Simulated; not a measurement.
# Si on Au(100): change of the work function, part 2 of 4

How does Si on the hollow site change the work function of Au(100) as the layer fills?

Plane-wave DFT, PBE, built-in PAW.

So far, work function, upper face (eV): step 2 (the clean slab) 5.09.

**3. The covered slab, k-mesh 5×5×1, coverage 0.25 ML**

System of this step: Si/Au(100). The cell holds 17 atoms: 16 Au and 1 Si. Cell: a = 5.770 Å, b = 5.770 Å, c = 25.914 Å, α = 90.0°, β = 90.0°, γ = 90.0°. Vacuum lies along c.

The clean slab as it ended is repeated in the plane and the adsorbate is set on one face; the cell's size fixes the coverage, and the k-mesh shrinks with it to keep the sampling density about even. Adsorbate and upper layers relax, since the dipole depends on the height.

Contents of input.yaml:

```yaml
crystal:
  lattice:
    - [5.7699913344, 0.0, 0.0]
    - [0.0, 5.7699913344, 0.0]
    - [0.0, 0.0, 25.9141224584]
  atoms:
    - { symbol: Au, position: [0.25, 0.25, 0.3473009752] }
    - { symbol: Au, position: [0.0, 0.0, 0.4260225295] }
    - { symbol: Au, position: [0.25, 0.25, 0.5089490055] }
    - { symbol: Au, position: [0.0, 0.0, 0.5909006734] }
    - { symbol: Au, position: [0.25, 0.75, 0.3473009752] }
    - { symbol: Au, position: [0.0, 0.5, 0.4260225295] }
    - { symbol: Au, position: [0.25, 0.75, 0.5089490055] }
    - { symbol: Au, position: [0.0, 0.5, 0.5909006734] }
    - { symbol: Au, position: [0.75, 0.25, 0.3473009752] }
    - { symbol: Au, position: [0.5, 0.0, 0.4260225295] }
    - { symbol: Au, position: [0.75, 0.25, 0.5089490055] }
    - { symbol: Au, position: [0.5, 0.0, 0.5909006734] }
    - { symbol: Au, position: [0.75, 0.75, 0.3473009752] }
    - { symbol: Au, position: [0.5, 0.5, 0.4260225295] }
    - { symbol: Au, position: [0.75, 0.75, 0.5089490055] }
    - { symbol: Au, position: [0.5, 0.5, 0.5909006734] }
    - { symbol: Si, position: [0.25, 0.25, 0.6526990248] }
kpoints:
  mp_grid: { grid: [5, 5, 1] }
hamiltonian:
  xc: pbe
scf:
  occupations: { method: fermi_dirac, width: 0.1 }
  convergence: { dr2_threshold: 1.0e-08 }
efield:
  axis: 3
  dipole_correction: true
  ramp_position: 0.97
  ramp_width: 0.06
relax:
  f_tol: 0.02
  max_steps: 60
  constraints: [{ sites: [0, 1, 4, 5, 8, 9, 12, 13] }]
output:
  bader: true
  dos: { projected: true, e_range: [-8, 4] }
  write_potential: true
  write_density: true
  volumetric_format: npy
  elf: true
```

On the command line:

```
$ dft run input.yaml --threads 4 --pin off --max-ram 12288MiB --backend cpu --events-out ev --progress --plain --runs-dir out
```

Numbers of over 12 decimals in the logs are rounded to 6 here.

The log of the run:

```text
[...]
Crystal: 17 atoms, lattice volume = 862.754 Å³
Basis set: ecut = 420 eV, 16939 PW (Γ), exchange–correlation on 80×80×360 points (8 copies of the dense FFT grid, shifted against one another)
Bands: 185, of which v1, the nominal top of the filled ones, is band 154 counted from 1 (153 counted from 0)
Symmetry: 8 space group operations
[...]
k-points: 6 of 25
[...]
SCF iter   1: F=—  HF=-211021.462914 eV  |F-HF|=—  |Δ(HF+E_count)|=         —  Δρ=3.00e-3  dr2=9.77e-1  ethr=1.77e-3  p=0.017 e·Å  D=3.57e-3 V/Å  ΔV_dip=-0.09 eV  dr2_dipole=1.91e-2  V_vac-E_F(+/−)=4.57/4.66 eV  ⟨swp⟩=7.5  Hψ=4714  notcnv=0  defer=57
[...]
SCF iter  10: F=-211021.425030 eV  HF=-211021.425030 eV  |F-HF|=2.05e-8  |Δ(HF+E_count)|=   5.97e-8  Δρ=4.24e-7  dr2=2.13e-9  ethr=3.25e-12  p=0.038 e·Å  D=7.97e-3 V/Å  ΔV_dip=-0.21 eV  dr2_dipole=1.45e-10  V_vac-E_F(+/−)=4.85/5.05 eV  ⟨swp⟩=21.2  Hψ=9282  notcnv=0
SCF 1 converged in 10 iterations: F = -211021.425030 eV  dr2 = 2.13e-9
[...]
relax step   1: F+E_penalty+E_count = -211021.42503003 eV  Δ(F+E_penalty+E_count) = +0.000e0 eV  max|allowed force component| = 1.280e0 eV/Å  Δτ_max = 0.0000 Å  (10 SCF iters, accepted)
[...]
SCF iter   9: F=-211021.634877 eV  HF=-211021.634877 eV  |F-HF|=1.84e-8  |Δ(HF+E_count)|=   8.93e-8  Δρ=6.62e-7  dr2=6.45e-9  ethr=3.25e-12  p=0.025 e·Å  D=5.16e-3 V/Å  ΔV_dip=-0.13 eV  dr2_dipole=6.53e-10  V_vac-E_F(+/−)=4.93/5.06 eV  ⟨swp⟩=15.7  Hψ=8828  notcnv=0
SCF 2 converged in 9 iterations: F = -211021.634877 eV  dr2 = 6.45e-9
relax step   2: F+E_penalty+E_count = -211021.63487738 eV  Δ(F+E_penalty+E_count) = -2.098e-1 eV  max|allowed force component| = 7.523e-1 eV/Å  Δτ_max = 0.1520 Å  (9 SCF iters, accepted)
SCF iter   1: F=—  HF=-211021.722380 eV  |F-HF|=—  |Δ(HF+E_count)|=         —  Δρ=2.35e-3  dr2=6.21e-2  ethr=2.69e-4  p=0.025 e·Å  D=5.16e-3 V/Å  ΔV_dip=-0.13 eV  dr2_dipole=8.15e-4  V_vac-E_F(+/−)=4.92/5.06 eV  ⟨swp⟩=4.7  Hψ=3287  notcnv=0  defer=89
[...]
SCF iter   9: F=-211021.708034 eV  HF=-211021.708034 eV  |F-HF|=7.36e-9  |Δ(HF+E_count)|=   2.91e-8  Δρ=3.93e-7  dr2=2.58e-9  ethr=3.25e-12  p=0.025 e·Å  D=5.22e-3 V/Å  ΔV_dip=-0.14 eV  dr2_dipole=3.80e-12  V_vac-E_F(+/−)=4.93/5.06 eV  ⟨swp⟩=16.0  Hψ=8094  notcnv=0
SCF 3 converged in 9 iterations: F = -211021.708034 eV  dr2 = 2.58e-9
relax step   3: F+E_penalty+E_count = -211021.70803379 eV  Δ(F+E_penalty+E_count) = -7.316e-2 eV  max|allowed force component| = 3.707e-1 eV/Å  Δτ_max = 0.1932 Å  (9 SCF iters, accepted)
[...]
relax step   4: F+E_penalty+E_count = -211021.72484486 eV  Δ(F+E_penalty+E_count) = -1.681e-2 eV  max|allowed force component| = 3.975e-2 eV/Å  Δτ_max = 0.0267 Å  (8 SCF iters, accepted)
SCF iter   1: F=—  HF=-211021.725871 eV  |F-HF|=—  |Δ(HF+E_count)|=         —  Δρ=1.40e-4  dr2=1.43e-4  ethr=1.02e-6  p=0.024 e·Å  D=5.10e-3 V/Å  ΔV_dip=-0.13 eV  dr2_dipole=5.67e-7  V_vac-E_F(+/−)=4.93/5.06 eV  ⟨swp⟩=3.0  Hψ=2183  notcnv=0  defer=58
[...]
SCF iter   6: F=-211021.725154 eV  HF=-211021.725154 eV  |F-HF|=1.43e-8  |Δ(HF+E_count)|=   4.20e-8  Δρ=5.52e-7  dr2=5.16e-9  ethr=3.25e-12  p=0.024 e·Å  D=5.09e-3 V/Å  ΔV_dip=-0.13 eV  dr2_dipole=2.37e-11  V_vac-E_F(+/−)=4.93/5.06 eV  ⟨swp⟩=13.2  Hψ=8114  notcnv=0
SCF 5 converged in 6 iterations: F = -211021.725154 eV  dr2 = 5.16e-9
relax step   5: F+E_penalty+E_count = -211021.72515372 eV  Δ(F+E_penalty+E_count) = -3.089e-4 eV  max|allowed force component| = 3.451e-3 eV/Å  Δτ_max = 0.0097 Å  (6 SCF iters, accepted)
NSCF: frozen V_eff on 6 k-points
[...]
SCF converged after 6 iterations
Free energy (F): -211021.725154 eV
[...]
Internal energy: -211021.493142 eV  (E = F + TS)
E sigma→0 (E₀):  -211021.609148 eV
Entropy (-TS):   -0.232011 eV (-13.648 meV/atom)
Fermi energy:    3.328350 eV
Dipole field:    D = 0.005092 V/Å  (p = 0.024276 e·Å, saw-weighted, corrected)
Work function:   Φ+ = 4.9282 eV   Φ− = 5.0602 eV
[...]
--- Forces (eV/Å), atoms counted from 1 ---
  atom   1  Au    -0.00000000     0.00000000    -0.34225944
  atom   2  Au    -0.01545651    -0.01545651     0.32969066
  atom   3  Au    -0.00000000     0.00000000    -0.00075785
  atom   4  Au    -0.00074475    -0.00074475    -0.00189263
  atom   5  Au    -0.00000000     0.00000000    -0.33105646
  atom   6  Au    -0.01545651     0.01545651     0.32969066
  atom   7  Au     0.00000000    -0.00000000     0.00162588
  atom   8  Au    -0.00074475     0.00074475    -0.00189263
  atom   9  Au    -0.00000000     0.00000000    -0.33105646
  atom  10  Au     0.01545651    -0.01545651     0.32969066
  atom  11  Au    -0.00000000     0.00000000     0.00162588
  atom  12  Au     0.00074475    -0.00074475    -0.00189263
  atom  13  Au    -0.00000000     0.00000000    -0.31204368
  atom  14  Au     0.01545651     0.01545651     0.32969066
  atom  15  Au     0.00000000    -0.00000000     0.00345074
  atom  16  Au     0.00074475     0.00074475    -0.00189263
  atom  17  Si    -0.00000000    -0.00000000    -0.00072784
  max |Σ_I F_I| component: 7.12e-6 eV/Å
--- Band table (eV; the first three rows and the last of 6) ---
  k-point 0: bands = [... 150 lower, 3.0027, 3.1957, 3.2722, 3.3873, 3.4021, 3.4021, 3.4930, 3.5292, ... 27 higher]
  k-point 1: bands = [... 150 lower, 2.6340, 3.1510, 3.2035, 3.5232, 3.6162, 3.7589, 3.9862, 4.3247, ... 27 higher]
  k-point 2: bands = [... 150 lower, 2.4725, 3.2956, 3.3823, 3.8478, 3.9577, 4.3177, 4.3616, 4.5136, ... 27 higher]
  k-point 5: bands = [... 150 lower, 1.5420, 2.0092, 2.1205, 2.6890, 2.9154, 3.3846, 3.7608, 4.5135, ... 27 higher]
--- Relaxed structure (5 steps of the walk, 5 accepted, 0 SCFs on fresh bases) ---
  F+E_penalty+E_count = -211021.72515372 eV   max|allowed force component| = 3.451e-3 eV/Å
  atoms:
    - { symbol: Au, position: [0.25, 0.25, 0.347301] }
    - { symbol: Au, position: [0.0, 0.0, 0.426023] }
    - { symbol: Au, position: [0.25, 0.25, 0.508236] }
    - { symbol: Au, position: [-0.00863383, -0.00863383, 0.594196] }
    - { symbol: Au, position: [0.25, 0.75, 0.347301] }
    - { symbol: Au, position: [0.0, 0.5, 0.426023] }
    - { symbol: Au, position: [0.25, 0.75, 0.508795] }
    - { symbol: Au, position: [-0.00863383, 0.508634, 0.594196] }
    - { symbol: Au, position: [0.75, 0.25, 0.347301] }
    - { symbol: Au, position: [0.5, 0.0, 0.426023] }
    - { symbol: Au, position: [0.75, 0.25, 0.508795] }
    - { symbol: Au, position: [0.508634, -0.00863383, 0.594196] }
    - { symbol: Au, position: [0.75, 0.75, 0.347301] }
    - { symbol: Au, position: [0.5, 0.5, 0.426023] }
    - { symbol: Au, position: [0.75, 0.75, 0.509871] }
    - { symbol: Au, position: [0.508634, 0.508634, 0.594196] }
    - { symbol: Si, position: [0.25, 0.25, 0.640803] }
--- Bader charges: 17 sites ---
  site symbol  charge [e]  shift [e]
     0     Au     -0.0315     0.0000
     1     Au      0.0404     0.0000
     2     Au      0.0186     0.0000
     3     Au     -0.2283     0.0019
     4     Au     -0.0474     0.0000
     5     Au      0.0404     0.0000
     6     Au      0.0086     0.0000
     7     Au     -0.2283     0.0019
     8     Au     -0.0474     0.0000
     9     Au      0.0404     0.0000
    10     Au      0.0087     0.0000
    11     Au     -0.2283     0.0019
    12     Au     -0.0216     0.0000
    13     Au      0.0404     0.0000
    14     Au     -0.0315     0.0000
    15     Au     -0.2283     0.0019
    16     Si      0.8954     0.0076
  estimated error of the sums over rays = 3.4e-4 e
```

The job ended after 3.2 min (4 threads of Arm Neoverse V1, shared host; peak memory 3.5 GiB).

The steps of the relaxation:

```tsv
step	energy less that of the first step (eV)	largest force component (eV/Å)
1	0.0000	1.2798
2	-0.2098	0.7523
3	-0.2830	0.3707
4	-0.2998	0.0397
5	-0.3001	0.0035
```

Forces are held to the 8 operations that the run works with; a distortion that breaks them can't arise in this run.

The atoms that moved most (Å):

```tsv
atom	dx	dy	dz	length
Si17	0.000	0.000	-0.308	0.308
Au16	0.050	0.050	0.085	0.111
Au8	-0.050	0.050	0.085	0.111
Au12	0.050	-0.050	0.085	0.111
Au4	-0.050	-0.050	0.085	0.111
Au15	0.000	0.000	0.024	0.024
Au3	0.000	0.000	-0.018	0.018
```

The relaxed structure:

```cif
data_structure
_symmetry_space_group_name_H-M 'P 1'
_symmetry_Int_Tables_number 1
_cell_length_a 5.7700
_cell_length_b 5.7700
_cell_length_c 25.9141
_cell_angle_alpha 90.000
_cell_angle_beta 90.000
_cell_angle_gamma 90.000
_cell_volume 862.75
loop_
_atom_site_label
_atom_site_type_symbol
_atom_site_fract_x
_atom_site_fract_y
_atom_site_fract_z
_atom_site_occupancy
Au1 Au 0.25000 0.25000 0.34730 1
Au2 Au 0.00000 0.00000 0.42602 1
Au3 Au 0.25000 0.25000 0.50824 1
Au4 Au 0.99137 0.99137 0.59420 1
Au5 Au 0.25000 0.75000 0.34730 1
Au6 Au 0.00000 0.50000 0.42602 1
Au7 Au 0.25000 0.75000 0.50880 1
Au8 Au 0.99137 0.50863 0.59420 1
Au9 Au 0.75000 0.25000 0.34730 1
Au10 Au 0.50000 0.00000 0.42602 1
Au11 Au 0.75000 0.25000 0.50880 1
Au12 Au 0.50863 0.99137 0.59420 1
Au13 Au 0.75000 0.75000 0.34730 1
Au14 Au 0.50000 0.50000 0.42602 1
Au15 Au 0.75000 0.75000 0.50987 1
Au16 Au 0.50863 0.50863 0.59420 1
Si17 Si 0.25000 0.25000 0.64080 1
```

This step gave:

```yaml
energy_at_zero_smearing: -211021.6091 eV
work_function_upper_face: 4.928 eV
work_function_lower_face: 5.060 eV
dipole_along_the_normal: 0.02428 e·Å
step_between_the_vacuum_levels: -0.1319 eV
```

Running mean over 2.04 Å of the planar mean; the ramp of the sawtooth is left out. The electron's electrostatic potential energy less the Fermi level by z:

z (Å), electron's electrostatic potential energy less the Fermi level (eV) and a bar from the least value:
```
      3.5       5.06 ##############################
      4.0       5.06 ##############################
      4.5       5.06 ##############################
      5.0       5.06 ##############################
      5.5       5.05 ##############################
      6.0       5.02 ##############################
      6.5       4.90 ##############################
      7.0       4.40 #############################
      7.5       2.29 ########################
      8.0      -1.96 ###############
      8.5      -6.09 ######
      9.0      -7.94 ##
      9.5      -8.36 #
     10.0      -8.50 #
     10.5      -8.57 #
     11.0      -8.53 #
     11.5      -8.08 ##
     12.0      -7.67 ###
     12.5      -7.79 ###
     13.0      -8.26 ##
     13.5      -8.02 ##
     14.0      -7.27 ####
     14.5      -7.26 ####
     15.0      -8.18 ##
     15.5      -9.00 
     16.0      -7.60 ###
     16.5      -3.64 ###########
     17.0       0.47 ####################
     17.5       2.81 #########################
     18.0       4.10 ############################
     18.5       4.69 #############################
     19.0       4.87 ##############################
     19.5       4.91 ##############################
     20.0       4.92 ##############################
     20.5       4.93 ##############################
     21.0       4.93 ##############################
     21.5       4.93 ##############################
     22.0       4.93 ##############################
     22.5       4.93 ##############################
```

The density of states has structure finer than the step of the table below, so its rows give means over 0.25 eV, whole bins alone (the curve runs from -8 to 1.98 eV). Peaks (eV: height): -6.110: 58.1, -4.930: 65.3, -4.510: 53.0, -4.210: 80.8, -4.030: 63.2, -3.940: 50.8, -2.530: 53.3.

Table of density of states by energy, zero at the Fermi level; means over each step:

energy (eV), density of states (states/eV a cell) and a bar:
```
    -7.75        1.4 
    -7.50        0.9 
    -7.25        4.3 ##
    -7.00        5.3 ###
    -6.75        8.9 ######
    -6.50       11.8 ########
    -6.25       19.6 #############
    -6.00       32.7 ######################
    -5.75       31.3 #####################
    -5.50       24.4 ################
    -5.25       28.3 ###################
    -5.00       31.2 #####################
    -4.75       32.0 #####################
    -4.50       30.0 ####################
    -4.25       42.9 #############################
    -4.00       44.4 ##############################
    -3.75       34.8 #######################
    -3.50       34.1 #######################
    -3.25       38.3 ##########################
    -3.00       37.8 #########################
    -2.75       38.0 ##########################
    -2.50       41.2 ############################
    -2.25       36.0 ########################
    -2.00       31.7 #####################
    -1.75       21.2 ##############
    -1.50       10.1 ######
    -1.25        5.6 ###
    -1.00        5.7 ###
    -0.75        3.7 ##
    -0.50        5.3 ###
    -0.25        6.9 ####
     0.00        6.6 ####
     0.25        5.4 ###
     0.50        6.0 ####
     0.75        7.5 #####
     1.00        2.8 #
     1.25        3.3 ##
     1.50        7.4 #####
     1.75        5.7 ###
```

Projected DOS per atom over height of the atomic layer and energy from the Fermi level. Layers: Au4 Au4 Au4 Au4 Si from below.

Ten even steps from '_' (0.03 states/eV) to '@' (3.19 states/eV), each cell a mean:
```
________..
________..
________::
________::
________::
________::
________::
......__..
****++::..
@@%%**==..
@@++%%##..
%%==**%%..
##==++%%..
%%%%##%%__
==**##**..
==++**%%..
--++==++..
--%%**==..
..----::__
__......__
__________
__________
```
Columns: height of the atomic layer (Å) from 9 to 16.6 (not evenly spaced); rows upwards: energy from the Fermi level (eV) from -7.96 to 1.95.

Electrostatic potential energy in the ca plane at fractional y = 0.250, with atoms of Au and Si within 0.2 Å of it. With pseudopotentials it is smooth inside the atoms' cores, unlike the true potential.

Ten even steps from '0' (-47 eV) to '9' (8 eV), each cell a mean:
```
99888999999998889999999999999999999999999999
86335899999974347899999999999999999999999999
72001689999840003799999999999999999999999999
61000489999830001799999999999999999999999999
72001699999840003799999999999999999999999999
86335899999975347899999999999999999999999999
98888999999998889999999999999999999999999999
99889999999999889999999999999999999999999999
98667899999987668999988778999999999999999999
74113799999862015899985224799999999999999999
61000589999830002799972001689999999999999999
61000589999830002799972001689999999999999999
84113799999862015899985224799999999999999999
98667899999987668999988778999999999999999999
99999999999999899999999999999999999999999999
```
Columns run along c (16.0 Å, from fractional 0.31 to 0.93 of the cell; values clipped at the 3rd and 97th percentile), rows up along a (5.8 Å). Atoms in or near the plane, at fractional coordinates: Au at (0.35, 0.25), Au at (0.51, 0.25), Au at (0.35, 0.75), Au at (0.51, 0.75), Si at (0.64, 0.25).

Valence density in the ca plane at fractional y = 0.250, with atoms of Au and Si within 0.2 Å of it. It is the smooth field of the valence electrons, not physical close to the nuclei.

Ten steps, logarithmic in the rise over the least value, from '0' (0 e/Å³) to '9' (13 e/Å³), each cell a mean:
```
12332212221122332111221100000000000000000000
24665321111235664211111000000000000000000000
47897521111258986311110000000000000000000000
58998521111369997421100000000000000000000000
47897421111258986311110000000000000000000000
24665321111235664211111000000000000000000000
12332212221122332111221110000000000000000000
12222112222122222112222211000000000000000000
23443222221224543211222222100000000000000000
36786421111257875211222222210000000000000000
48998521111368997311122112210000000000000000
48998521111368997311122112210000000000000000
36786421111247875211222222210000000000000000
23443222221224443211222222100000000000000000
12222112222112221112222211000000000000000000
```
Columns run along c (16.0 Å, from fractional 0.31 to 0.93 of the cell), rows up along a (5.8 Å). Atoms in or near the plane, at fractional coordinates: Au at (0.35, 0.25), Au at (0.51, 0.25), Au at (0.35, 0.75), Au at (0.51, 0.75), Si at (0.64, 0.25).

ELF in the ca plane at fractional y = 0.250, with atoms of Au and Si within 0.2 Å of it. It is the smooth field of the valence electrons, not physical close to the nuclei.

Ten even steps from '0' (0.00) to '9' (0.94), each cell a mean:
```
22222212222122222112222222211000000000000000
34444221111234443211111110000000000000000000
45665421111245665311111000000000000000000000
45776421111256765311110000000000000000000000
45665421111245665311111000000000000000000000
34443221111234443211111110000000000000000000
22222212222122222112222222211000000000000000
22222112222122222112223455543210000000000000
23333211221223332112235678886531000000000000
34555321111235554211245568998742000000000000
45676421111246765311233368999853100000000000
45676421111246765311233368999853100000000000
34555321111235554211245568998742000000000000
23333211221223332112235678886531000000000000
22222112222122222112223455543210000000000000
```
Columns run along c (16.0 Å, from fractional 0.31 to 0.93 of the cell), rows up along a (5.8 Å). Atoms in or near the plane, at fractional coordinates: Au at (0.35, 0.25), Au at (0.51, 0.25), Au at (0.35, 0.75), Au at (0.51, 0.75), Si at (0.64, 0.25).

The relaxation took 5 steps and lowered the energy by 0.30 eV; the largest force on the free atoms ends at 0.0035 eV/Å.

By hand: a sheet of dipoles makes a step −p/(ε₀A) in the electron's potential. With e/ε₀ = 180.95 V·Å, p = 0.02428 e·Å and A = 33.29 Å², that is −180.95 × (0.02428) / 33.29 = -0.132 eV, and the two vacuum levels of the run differ by -0.132 eV.

The covered face has 4.93 eV, -0.16 eV against the clean one; the bare back face has moved by +0.01 eV, a measure of how thin the slab is.

[end of part 2 of 4]

[Logs are printed without paths, hosts, clocks, repeated set-up lines and the standing remarks that a program may print on its own settings, such as how far it seeks lower states.]

[Hosts, paths, dates, database ids (printed as entryN), source tags and the programs' standing remarks are cut or masked in the printed files.]

[Maps of the electrostatic potential energy from the program leave out the sawtooth potential of an applied field or a dipole correction, so their vacuum need not be flat; planar profiles and work functions include it.]

[The density of states shown here was stored with 400 of the rows of the run's finer table, so its peaks can read low, often by over a quarter, or be missed, and its means over a window can be off by a tenth or more.]
